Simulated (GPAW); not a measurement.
**A Na chain with an Fe atom bridging one bond: relaxation, then transmission at several levels**

Aim: the conductance of a Na chain with an Fe atom bridging one bond after relaxation, and whether geometry, basis or functional moves it most.

Method: GPAW LCAO, PAW setups; relaxation of the junction within the symmetry of its start, lead ends held, in the first sound run; inputs show where later runs differ, in GPAW 26.7.0.

### 1. Set-up

The cell holds 15 atoms: 14 Na and 1 Fe. Its edges and angles: a = 9.000 Å, b = 9.000 Å, c = 46.400 Å, α = 90.0°, β = 90.0°, γ = 90.0°. Regions: left lead, 7 atoms (7 Na); channel, 1 atom (1 Fe); right lead, 7 atoms (7 Na). Vacuum lies along a and b. The structure is stacked along c, and the current runs across the ab planes.

### 2. Relaxing the atoms

Transmission follows bond lengths closely, so the atoms between the held lead ends are relaxed first, within whatever symmetry the start has.

run.py

```python
import json
from ase import Atoms
from ase.constraints import FixAtoms
from ase.optimize import BFGS
from gpaw import GPAW, FermiDirac

device = Atoms(
    ['Na', 'Na', 'Na', 'Na', 'Na', 'Na', 'Na', 'Fe', 'Na', 'Na', 'Na', 'Na', 'Na', 'Na', 'Na'],
    positions=[
        [4.50000, 4.50000, 1.65000],
        [4.50000, 4.50000, 4.95000],
        [4.50000, 4.50000, 8.25000],
        [4.50000, 4.50000, 11.55000],
        [4.50000, 4.50000, 14.85000],
        [4.50000, 4.50000, 18.15000],
        [4.50000, 4.50000, 21.45000],
        [6.55478, 4.50000, 23.20000],
        [4.50000, 4.50000, 24.95000],
        [4.50000, 4.50000, 28.25000],
        [4.50000, 4.50000, 31.55000],
        [4.50000, 4.50000, 34.85000],
        [4.50000, 4.50000, 38.15000],
        [4.50000, 4.50000, 41.45000],
        [4.50000, 4.50000, 44.75000]],
    cell=[[9.0, 0.0, 0.0], [0.0, 9.0, 0.0], [0.0, 0.0, 46.4]],
    pbc=True,
    magmoms=[0.0, 0.0, 0.0, 0.0, 0.0, 0.0, 0.0, 3.0, 0.0, 0.0, 0.0, 0.0, 0.0, 0.0, 0.0])

device.set_constraint(FixAtoms([0, 1, 2, 3, 4, 5, 9, 10, 11, 12, 13, 14]))
device.calc = GPAW(mode='lcao', basis='dzp', xc='PBE', h=0.18,
                   kpts={'size': (1, 1, 2), 'gamma': True},
                   symmetry={'tolerance': 1e-3, 'extra_ids': [1, 1, 1, 1, 1, 1, 0, 0, 0, 1, 1, 1, 1, 1, 1]},
                   occupations=FermiDirac(0.1), maxiter=250,
                   mixer=dict(beta=0.05, nmaxold=8, weight=100.0),
                   convergence=dict(density=0.0001), txt='relax.txt')
path = []
opt = BFGS(device, maxstep=0.15)
opt.attach(lambda: path.append((device.get_potential_energy(), device.positions.tolist(), device.get_forces().tolist())))
relaxed = bool(opt.run(fmax=0.05, steps=50))
json.dump(dict(relaxed=relaxed, path=path, positions=device.positions.tolist(), moments=device.get_magnetic_moments().tolist(),
               forces=device.get_forces(apply_constraint=False).tolist()), open('result.json', 'w'))
```

Launch:

```console
$ OMP_NUM_THREADS=1 OPENBLAS_NUM_THREADS=1 python run.py
```

Output:

```text
Step          Energy          fmax
BFGS:    0      -14.116658        0.644939
BFGS:    1      -14.130861        0.597354
BFGS:    2      -14.231503        0.129737
BFGS:    3      -14.237930        0.029073
```

The job ended after 21 min (1 thread of Arm Neoverse V1, shared host; peak memory 2.7 GiB).

Step by step:

```
step  energy less that of the first step (eV)  largest force (eV/Å)
   1                                   0.0000                0.6449
   2                                  -0.0138                0.5974
   3                                  -0.1106                0.1297
   4                                  -0.1163                0.0291
```

The atoms that moved most (Å):

```csv
atom,dx,dy,dz,length
Fe8,0.159,0.000,0.000,0.159
Na9,-0.079,0.000,0.113,0.138
Na7,-0.079,0.000,-0.113,0.138
```

This step gave:

```
sum of the site moments : 3.166 μB
```

Site moment by atom:

| atom | site moment (μB) |
| --- | --- |
| Na1 | 0.00 |
| Na2 | 0.00 |
| Na3 | 0.00 |
| Na4 | 0.00 |
| Na5 | 0.00 |
| Na6 | 0.00 |
| Na7 | 0.00 |
| Fe8 | 3.15 |
| Na9 | 0.00 |
| Na10 | 0.00 |
| Na11 | 0.00 |
| Na12 | 0.00 |
| Na13 | 0.00 |
| Na14 | 0.00 |
| Na15 | 0.00 |

The relaxation lowered the energy of the cell by 0.116 eV (energies extrapolated to zero smearing; the optimiser's log prints free energies). The largest force left on a free atom is 0.029 eV/Å.

### 3. GPAW, dzp

Localised orbitals split the wire into layers that couple to their neighbours alone, which is what the Green's function method needs; double zeta with polarisation is the usual level for numbers.

This step: GPAW LCAO, PAW setups; Landauer transmission from Green's functions with principal layers (ASE), zero bias (GPAW 26.7.0).

run.py

```python
import json
import numpy as np
from ase import Atoms
from ase.transport.calculators import TransportCalculator
from gpaw import GPAW, FermiDirac
from gpaw.lcao.tools import get_lcao_hamiltonian
from scipy.linalg import eigh

# The junction with lead layers at both ends, along the third cell vector
device = Atoms(
    ['Na', 'Na', 'Na', 'Na', 'Na', 'Na', 'Na', 'Fe', 'Na', 'Na', 'Na', 'Na', 'Na', 'Na', 'Na'],
    positions=[
        [4.50000, 4.50000, 1.65000],
        [4.50000, 4.50000, 4.95000],
        [4.50000, 4.50000, 8.25000],
        [4.50000, 4.50000, 11.55000],
        [4.50000, 4.50000, 14.85000],
        [4.50000, 4.50000, 18.15000],
        [4.42120, 4.50000, 21.33727],
        [6.71424, 4.50000, 23.20000],
        [4.42120, 4.50000, 25.06273],
        [4.50000, 4.50000, 28.25000],
        [4.50000, 4.50000, 31.55000],
        [4.50000, 4.50000, 34.85000],
        [4.50000, 4.50000, 38.15000],
        [4.50000, 4.50000, 41.45000],
        [4.50000, 4.50000, 44.75000]],
    cell=[[9.0, 0.0, 0.0], [0.0, 9.0, 0.0], [0.0, 0.0, 46.4]],
    pbc=True,
    magmoms=[0.0, 0.0, 0.0, 0.0, 0.0, 0.0, 0.0, 3.0, 0.0, 0.0, 0.0, 0.0, 0.0, 0.0, 0.0])

# One principal layer of the lead: the first 4 atoms of the device
lead = Atoms(
    ['Na', 'Na', 'Na', 'Na'],
    positions=[
        [4.50000, 4.50000, 1.65000],
        [4.50000, 4.50000, 4.95000],
        [4.50000, 4.50000, 8.25000],
        [4.50000, 4.50000, 11.55000]],
    cell=[[9.0, 0.0, 0.0], [0.0, 9.0, 0.0], [0.0, 0.0, 13.2]],
    pbc=True,
    magmoms=[0.0, 0.0, 0.0, 0.0])

settings = dict(mode='lcao', basis='dzp', xc='PBE', h=0.18,
                occupations=FermiDirac(0.1), maxiter=250,
                mixer=dict(beta=0.05, nmaxold=8, weight=100.0),
                convergence=dict(density=0.0001))
energies = np.arange(-2, 2 + 1e-9, 0.025)
eta = 0.0001
n1, n2 = 1, 1
# k and -k transmit alike, so half of the mesh across the current serves
mesh = [(i, j) for i in range(n1) for j in range(n2) if (i, j) <= (-i % n1, -j % n2)]
weights = np.array([1 if (i, j) == (-i % n1, -j % n2) else 2 for i, j in mesh]) / (n1 * n2)

# [... helper functions left out ...]
fermi_lead = ground_state(lead, (1, 1, 9), 'lead.txt')
fermi_device = ground_state(device, (1, 1, 2), 'device.txt')
# [... loop over the mesh left out, but for ...]
        # Shift the lead onto the potential of the device's first layer
        shift = ((H[:, 0, 0] - H0[:, 0, 0]) / S0[0, 0]).real.mean()
# [...]
kT = 8.617333e-5 * 300
bias = [0.1, 0.2, 0.5, 1.0, 1.5, 2.0]
# [... integrals and printing left out ...]
```

Output:

```text
basis functions: device 253, principal layer 68
Fermi level: lead -2.4843 eV, device -2.3717 eV; lead shifted by -0.0032 eV
largest coupling past the next layer 4.16e-12 eV, largest misfit of the first layer 0.081 eV
  E-E_F (eV)   T up        T down      [channel counts left out]
    -2.000    2.9799e-09  3.5948e-10
    -1.975    2.9960e-09  3.3664e-10
    -1.950    3.0131e-09  3.2267e-10
    -1.925    3.0311e-09  3.1310e-10
    -1.900    3.0498e-09  3.0603e-10
    -1.875    3.0691e-09  3.0051e-10
    -1.850    3.0889e-09  2.9602e-10
    -1.825    3.1093e-09  2.9224e-10
    -1.800    3.1302e-09  2.8897e-10
    -1.775    3.1515e-09  2.8607e-10
    -1.750    3.1734e-09  2.8346e-10
    -1.725    3.1957e-09  2.8106e-10
    -1.700    3.2185e-09  2.7883e-10
    -1.675    3.2418e-09  2.7672e-10
    -1.650    3.2655e-09  2.7471e-10
    -1.625    3.2898e-09  2.7276e-10
[...]
1.825    2.1850e+00  2.3107e+00
     1.850    2.0896e+00  2.4755e+00
     1.875    2.0042e+00  2.5632e+00
     1.900    1.9399e+00  2.5834e+00
     1.925    1.9065e+00  2.5666e+00
     1.950    1.8990e+00  2.5389e+00
     1.975    1.9025e+00  2.5133e+00
     2.000    1.9051e+00  2.4930e+00
conductance at 300 K: 0.025554 G0 a cell; thermopower -89.34 uV/K
current from the zero-bias T(E) at 0.1 V: 0.21341 uA
current from the zero-bias T(E) at 0.2 V: 0.52301 uA
current from the zero-bias T(E) at 0.5 V: 2.8479 uA
current from the zero-bias T(E) at 1.0 V: 17.252 uA
current from the zero-bias T(E) at 1.5 V: 37.642 uA
current from the zero-bias T(E) at 2.0 V: 51.104 uA
```

The job ended after 11 min (1 thread; peak memory 3 GiB).

This step gave:

| Property | Result |
| --- | --- |
| conductance | 0.02555 G₀ |
| largest coupling past the next principal layer | 4.16e-12 eV |
| largest misfit of the first principal layer | 0.08118 eV |
| shift that aligns the lead | -0.003156 eV |
| basis functions of the junction | 253 |
| basis functions of a principal layer | 68 |
| transmission at the Fermi level, spin up | 3.35e-4 |
| transmission at the Fermi level, spin down | 0.04090 |

Each spin. Transmission, zone mean against energy, zero at the Fermi level:

```csv
energy (eV),"T, spin up","T, spin down"
-2.000,3.0e-9,3.6e-10
-1.900,3.0e-9,3.1e-10
-1.800,3.1e-9,2.9e-10
-1.700,3.2e-9,2.8e-10
-1.600,3.3e-9,2.7e-10
-1.500,3.4e-9,2.6e-10
-1.400,3.5e-9,2.6e-10
-1.300,3.7e-9,2.4e-10
-1.200,3.8e-9,2.3e-10
-1.100,4.0e-9,1.9e-10
-1.000,4.2e-9,8.6e-11
-0.900,8.0e-9,6.5e-9
-0.825,0.860,0.779
-0.800,0.410,0.752
-0.700,0.393,0.572
-0.600,0.357,0.700
-0.500,0.226,0.933
-0.400,0.258,0.989
-0.375,0.270,0.993
-0.300,0.194,0.358
-0.200,0.0283,0.00870
-0.100,0.00170,0.0185
0.000,3.4e-4,0.0409
0.100,0.00636,0.147
0.200,0.0377,0.360
0.300,0.173,0.284
0.400,0.420,0.0321
0.500,0.544,0.480
0.600,0.604,0.502
0.700,0.715,0.187
0.800,0.867,0.0433
0.900,0.963,0.00327
1.000,0.988,0.0840
1.100,0.985,0.213
1.200,0.970,0.371
1.300,0.963,0.556
1.400,0.978,0.725
1.500,0.996,0.830
1.550,0.997,0.856
1.600,0.997,0.869
1.700,0.194,0.865
1.800,2.27,2.10
1.900,1.94,2.58
2.000,1.91,2.49
```

Not self-consistent under bias; the bias window is split evenly. Current through one cell, from the zero-bias transmission against bias:

```csv
bias (V),"current through one cell, from the zero-bias transmission (μA)"
0.100,0.213
0.200,0.523
0.500,2.85
1.000,17.3
1.500,37.6
2.000,51.1
```

The transmission of the three most open eigenchannels by energy, zero at the Fermi level:

```csv
energy (eV),channel 1 up,channel 2 up,channel 3 up,channel 1 down,channel 2 down,channel 3 down
-1.0000,4.1e-9,2.9e-11,0,7.1e-11,1.4e-11,0
-0.7500,0.294,4.5e-9,8.1e-11,0.677,1.6e-10,1.8e-11
-0.5000,0.226,3.8e-9,7.1e-11,0.933,1.2e-10,1.6e-11
-0.2500,0.0868,4.3e-9,8.0e-11,0.0599,1.4e-10,1.6e-11
0.0000,3.4e-4,6.6e-9,7.5e-11,0.0409,1.5e-10,1.2e-11
0.2500,0.0848,6.2e-9,6.4e-11,0.376,1.3e-10,9.7e-12
0.5000,0.544,6.7e-9,5.3e-11,0.480,1.3e-10,1.7e-11
0.7500,0.792,7.3e-9,4.1e-11,0.106,9.6e-11,9.3e-12
1.0000,0.988,8.2e-9,2.9e-11,0.0840,8.0e-11,1.3e-11
1.2500,0.964,9.4e-9,1.8e-11,0.461,5.8e-11,9.0e-12
1.5000,0.996,1.1e-8,7.6e-12,0.830,3.9e-11,6.6e-12
1.7500,0.629,9.1e-8,1.3e-8,0.820,2.5e-8,2.4e-8
2.0000,0.985,0.914,0.00551,0.994,0.934,0.565
```

Site moment by atom:

| atom | site moment (μB) |
| --- | --- |
| Na1 | 0.00 |
| Na2 | 0.00 |
| Na3 | 0.00 |
| Na4 | 0.00 |
| Na5 | 0.00 |
| Na6 | 0.00 |
| Na7 | 0.01 |
| Fe8 | 3.16 |
| Na9 | 0.01 |
| Na10 | 0.00 |
| Na11 | 0.00 |
| Na12 | 0.00 |
| Na13 | 0.00 |
| Na14 | 0.00 |
| Na15 | 0.00 |

One computed point stands apart from its neighbours (T = 0.0409 at -0.125 eV, between 0.00935 and 0.0101), which enters the thermal average. Couplings past the next layer reach 4.2e-12 eV, small enough to drop; the matrix elements of the cell's first layer differ from the bulk lead's by up to 0.081 eV. That layer keeps its own values in the calculation, and only beyond it is the lead taken as perfect. The Fermi levels of lead and junction count from different zeros of potential, one for each periodic cell; with both set to zero, the small remaining shift is what aligns them. By hand: G = 0.02555 × 77.48 μS = 1.98 μS, a resistance of 505 kΩ; at 0.1 V a linear junction would pass 0.198 μA, and the integral over the bias window gives 0.213 μA.

### 4. GPAW, szp: basis = "szp(dzp)"

The second zeta is dropped, the polarisation orbitals stay.

Changes to run.py since step 3:

```diff
@@ -43,3 +43,3 @@
 
-settings = dict(mode='lcao', basis='dzp', xc='PBE', h=0.18,
+settings = dict(mode='lcao', basis='szp(dzp)', xc='PBE', h=0.18,
                 occupations=FermiDirac(0.1), maxiter=250,
```

Output:

```text
basis functions: device 149, principal layer 40
Fermi level: lead -2.5058 eV, device -2.3770 eV; lead shifted by -0.0019 eV
largest coupling past the next layer 4.06e-12 eV, largest misfit of the first layer 0.042 eV
  E-E_F (eV)   T up        T down      channels up  channels down
    -2.000    2.1407e-09  1.0191e-09    0.0000    0.0000
    -1.975    2.1382e-09  1.0159e-09    0.0000    0.0000
    -1.950    2.1357e-09  1.0128e-09    0.0000    0.0000
    -1.925    2.1332e-09  1.0096e-09    0.0000    0.0000
    -1.900    2.1308e-09  1.0065e-09    0.0000    0.0000
    -1.875    2.1284e-09  1.0034e-09    0.0000    0.0000
    -1.850    2.1261e-09  1.0002e-09    0.0000    0.0000
    -1.825    2.1238e-09  9.9708e-10    0.0000    0.0000
    -1.800    2.1216e-09  9.9394e-10    0.0000    0.0000
    -1.775    2.1195e-09  9.9082e-10    0.0000    0.0000
    -1.750    2.1173e-09  9.8770e-10    0.0000    0.0000
    -1.725    2.1153e-09  9.8459e-10    0.0000    0.0000
    -1.700    2.1133e-09  9.8150e-10    0.0000    0.0000
    -1.675    2.1114e-09  9.7842e-10    0.0000    0.0000
    -1.650    2.1096e-09  9.7537e-10    0.0000    0.0000
    -1.625    2.1079e-09  9.7234e-10    0.0000    0.0000
[...]
1.825    2.6495e+00  2.6377e+00    3.0000    3.0000
     1.850    2.7034e+00  2.7215e+00    3.0000    3.0000
     1.875    2.7299e+00  2.7679e+00    3.0000    3.0000
     1.900    2.7512e+00  2.7900e+00    3.0000    3.0000
     1.925    2.7690e+00  2.7987e+00    3.0000    3.0000
     1.950    2.7805e+00  2.8022e+00    3.0000    3.0000
     1.975    2.7827e+00  2.8050e+00    3.0000    3.0000
     2.000    2.7739e+00  2.8089e+00    3.0000    3.0000
conductance at 300 K: 0.076469 G0 a cell; thermopower 67.71 uV/K
current from the zero-bias T(E) at 0.1 V: 0.64207 uA
current from the zero-bias T(E) at 0.2 V: 1.3662 uA
current from the zero-bias T(E) at 0.5 V: 4.1931 uA
current from the zero-bias T(E) at 1.0 V: 18.595 uA
current from the zero-bias T(E) at 1.5 V: 41.826 uA
current from the zero-bias T(E) at 2.0 V: 54.568 uA
```

Run time: 6.7 min. Hardware: 1 thread; peak memory 2.9 GiB.

This step gave:

- conductance: 0.07647 G₀
- largest coupling past the next principal layer: 4.06e-12 eV
- largest misfit of the first principal layer: 0.04194 eV
- shift that aligns the lead: -0.001918 eV
- basis functions of the junction: 149
- basis functions of a principal layer: 40
- transmission at the Fermi level, spin up: 0.03506
- lead channels, spin up: 1
- transmission at the Fermi level, spin down: 0.04263
- lead channels, spin down: 1

Each spin. Transmission, zone mean against energy, zero at the Fermi level:

```csv
energy (eV),"T, spin up","T, spin down"
-2.000,2.1e-9,1.0e-9
-1.800,2.1e-9,9.9e-10
-1.600,2.1e-9,9.7e-10
-1.400,2.1e-9,9.5e-10
-1.200,2.1e-9,9.4e-10
-1.000,2.3e-9,9.7e-10
-0.825,0.350,0.588
-0.800,0.284,0.628
-0.600,0.194,0.814
-0.400,0.0708,0.996
-0.200,3.5e-4,0.203
0.000,0.0351,0.0426
0.200,0.204,0.0641
0.400,0.556,0.0135
0.600,0.714,0.977
0.625,0.730,0.987
0.800,0.857,0.226
1.000,0.946,0.0153
1.200,0.964,0.254
1.400,0.975,0.562
1.525,0.983,0.692
1.600,0.972,0.737
1.800,2.47,2.49
2.000,2.77,2.81
```

Crossings of the lead's bands, unfolded to its shortest repeat. The open channels, zone mean by energy, zero at the Fermi level:

| energy (eV) | channels, spin up | channels, spin down |
| --- | --- | --- |
| -0.900 | 0 | 0 |
| -0.800 | 1 | 1 |
| -0.700 | 1 | 1 |
| -0.600 | 1 | 1 |
| -0.500 | 1 | 1 |
| -0.400 | 1 | 1 |
| -0.300 | 1 | 1 |
| -0.200 | 1 | 1 |
| -0.100 | 1 | 1 |
| 0.000 | 1 | 1 |
| 0.100 | 1 | 1 |
| 0.200 | 1 | 1 |
| 0.300 | 1 | 1 |
| 0.400 | 1 | 1 |
| 0.500 | 1 | 1 |
| 0.600 | 1 | 1 |
| 0.700 | 1 | 1 |
| 0.800 | 1 | 1 |
| 0.900 | 1 | 1 |
| 1.000 | 1 | 1 |
| 1.100 | 1 | 1 |
| 1.200 | 1 | 1 |
| 1.300 | 1 | 1 |
| 1.400 | 1 | 1 |
| 1.500 | 1 | 1 |
| 1.600 | 1 | 1 |
| 1.700 | 1 | 1 |
| 1.800 | 3 | 3 |
| 1.900 | 3 | 3 |
| 2.000 | 3 | 3 |

Not self-consistent under bias; the bias window is split evenly. The current through one cell, from the zero-bias transmission by bias:

```csv
bias (V),"current through one cell, from the zero-bias transmission (μA)"
0.100,0.642
0.200,1.37
0.500,4.19
1.000,18.6
1.500,41.8
2.000,54.6
```

The transmission of the three most open eigenchannels by energy, zero at the Fermi level:

| energy (eV) | channel 1 up | channel 2 up | channel 3 up | channel 1 down | channel 2 down | channel 3 down |
| --- | --- | --- | --- | --- | --- | --- |
| -1.0000 | 2.3e-9 | 0 | 0 | 9.7e-10 | 0 | 0 |
| -0.7500 | 0.217 | 1.3e-9 | 0 | 0.739 | 5.8e-10 | 0 |
| -0.5000 | 0.121 | 1.6e-9 | 0 | 0.949 | 6.9e-10 | 0 |
| -0.2500 | 0.00217 | 1.4e-9 | 0 | 0.427 | 6.4e-10 | 0 |
| 0.0000 | 0.0351 | 1.6e-9 | 0 | 0.0426 | 6.3e-10 | 0 |
| 0.2500 | 0.293 | 1.5e-9 | 0 | 0.0447 | 6.2e-10 | 0 |
| 0.5000 | 0.649 | 1.4e-9 | 0 | 0.279 | 5.6e-10 | 0 |
| 0.7500 | 0.821 | 1.3e-9 | 0 | 0.413 | 4.8e-10 | 0 |
| 1.0000 | 0.946 | 1.2e-9 | 0 | 0.0153 | 5.3e-10 | 0 |
| 1.2500 | 0.966 | 1.0e-9 | 0 | 0.334 | 4.0e-10 | 0 |
| 1.5000 | 0.982 | 9.0e-10 | 0 | 0.672 | 3.3e-10 | 0 |
| 1.7500 | 0.734 | 5.4e-8 | 1.1e-8 | 0.521 | 1.9e-7 | 1.2e-8 |
| 2.0000 | 0.996 | 0.970 | 0.808 | 0.995 | 0.915 | 0.899 |

Site moment by atom:

```
atom  site moment (μB)
 Na1              0.00
 Na2              0.00
 Na3              0.00
 Na4              0.00
 Na5              0.00
 Na6              0.00
 Na7              0.01
 Fe8              3.41
 Na9              0.01
Na10              0.00
Na11              0.00
Na12              0.00
Na13              0.00
Na14              0.00
Na15              0.00
```

The conductance, 0.0765 G₀, lies 199 % above that of the dzp run.

### 5. Minimal basis

The minimal basis is the cheapest rung: no second zeta and no polarisation.

Changes to run.py since step 4:

```diff
@@ -43,3 +43,3 @@
 
-settings = dict(mode='lcao', basis='szp(dzp)', xc='PBE', h=0.18,
+settings = dict(mode='lcao', basis='sz(dzp)', xc='PBE', h=0.18,
                 occupations=FermiDirac(0.1), maxiter=250,
```

Output:

```text
basis functions: device 104, principal layer 28
Fermi level: lead -2.4843 eV, device -2.3580 eV; lead shifted by -0.0018 eV
largest coupling past the next layer 4.26e-12 eV, largest misfit of the first layer 0.035 eV
  E-E_F (eV)   T up        T down      channels up  channels down
    -2.000    4.1946e-13  3.2489e-13    0.0000    0.0000
    -1.975    4.1751e-13  3.2305e-13    0.0000    0.0000
    -1.950    4.1557e-13  3.2125e-13    0.0000    0.0000
[...]
1.975    2.7733e+00  2.8195e+00    3.0000    3.0000
     2.000    2.7541e+00  2.8205e+00    3.0000    3.0000
conductance at 300 K: 0.15596 G0 a cell; thermopower 65.21 uV/K
current from the zero-bias T(E) at 0.1 V: 1.223 uA
current from the zero-bias T(E) at 0.2 V: 2.3172 uA
current from the zero-bias T(E) at 0.5 V: 5.2754 uA
current from the zero-bias T(E) at 1.0 V: 19.715 uA
current from the zero-bias T(E) at 1.5 V: 43.142 uA
current from the zero-bias T(E) at 2.0 V: 56.345 uA
```

Wall time 5.7 min (1 thread); peak memory 2.7 GiB.

Numbers from this step:

| Property | Result |
| --- | --- |
| conductance | 0.1560 G₀ |
| largest coupling past the next principal layer | 4.26e-12 eV |
| largest misfit of the first principal layer | 0.03536 eV |
| shift that aligns the lead | -0.001773 eV |
| basis functions of the junction | 104 |
| basis functions of a principal layer | 28 |
| transmission at the Fermi level, spin up | 0.04381 |
| transmission at the Fermi level, spin down | 0.1582 |

Each spin. The transmission, zone mean by energy, zero at the Fermi level:

| energy (eV) | T, spin up | T, spin down |
| --- | --- | --- |
| -2.000 | 0 | 0 |
| -1.900 | 0 | 0 |
| -1.800 | 0 | 0 |
| -1.700 | 0 | 0 |
| -1.600 | 0 | 0 |
| -1.500 | 0 | 0 |
| -1.400 | 0 | 0 |
| -1.300 | 0 | 0 |
| -1.200 | 0 | 0 |
| -1.100 | 0 | 0 |
| -1.000 | 0 | 0 |
| -0.900 | 3.4e-11 | 1.0e-10 |
| -0.825 | 0.257 | 0.658 |
| -0.800 | 0.227 | 0.733 |
| -0.700 | 0.196 | 0.807 |
| -0.600 | 0.157 | 0.896 |
| -0.500 | 0.0975 | 0.985 |
| -0.450 | 0.0748 | 0.996 |
| -0.400 | 0.0522 | 0.981 |
| -0.300 | 0.00957 | 0.667 |
| -0.200 | 0.00135 | 0.221 |
| -0.100 | 0.0166 | 0.185 |
| 0.000 | 0.0438 | 0.158 |
| 0.100 | 0.0969 | 0.0674 |
| 0.200 | 0.202 | 0.0454 |
| 0.300 | 0.363 | 0.00120 |
| 0.400 | 0.523 | 0.0729 |
| 0.500 | 0.638 | 0.567 |
| 0.575 | 0.702 | 0.996 |
| 0.600 | 0.722 | 0.948 |
| 0.700 | 0.800 | 0.430 |
| 0.800 | 0.872 | 0.106 |
| 0.900 | 0.928 | 7.8e-4 |
| 1.000 | 0.961 | 0.0482 |
| 1.100 | 0.978 | 0.171 |
| 1.200 | 0.986 | 0.324 |
| 1.300 | 0.991 | 0.486 |
| 1.400 | 0.996 | 0.629 |
| 1.500 | 0.998 | 0.735 |
| 1.525 | 0.998 | 0.755 |
| 1.600 | 0.998 | 0.800 |
| 1.700 | 0.510 | 0.809 |
| 1.800 | 2.64 | 2.63 |
| 1.900 | 2.78 | 2.82 |
| 2.000 | 2.75 | 2.82 |

The conductance, 0.156 G₀, lies a factor of 6.1 above that of the dzp run. One computed point stands apart from its neighbours (T = 0.495 at -0.05 eV, between 0.190 and 0.228), which enters the thermal average.

(Continued in part 2 of 2.)

[Logs are printed without paths, hosts, clocks, repeated set-up lines and the standing remarks that a program may print on its own settings, such as how far it seeks lower states.]

[Hosts, paths, dates, database ids (printed as entryN), source tags and the programs' standing remarks are cut or masked in the printed files.]
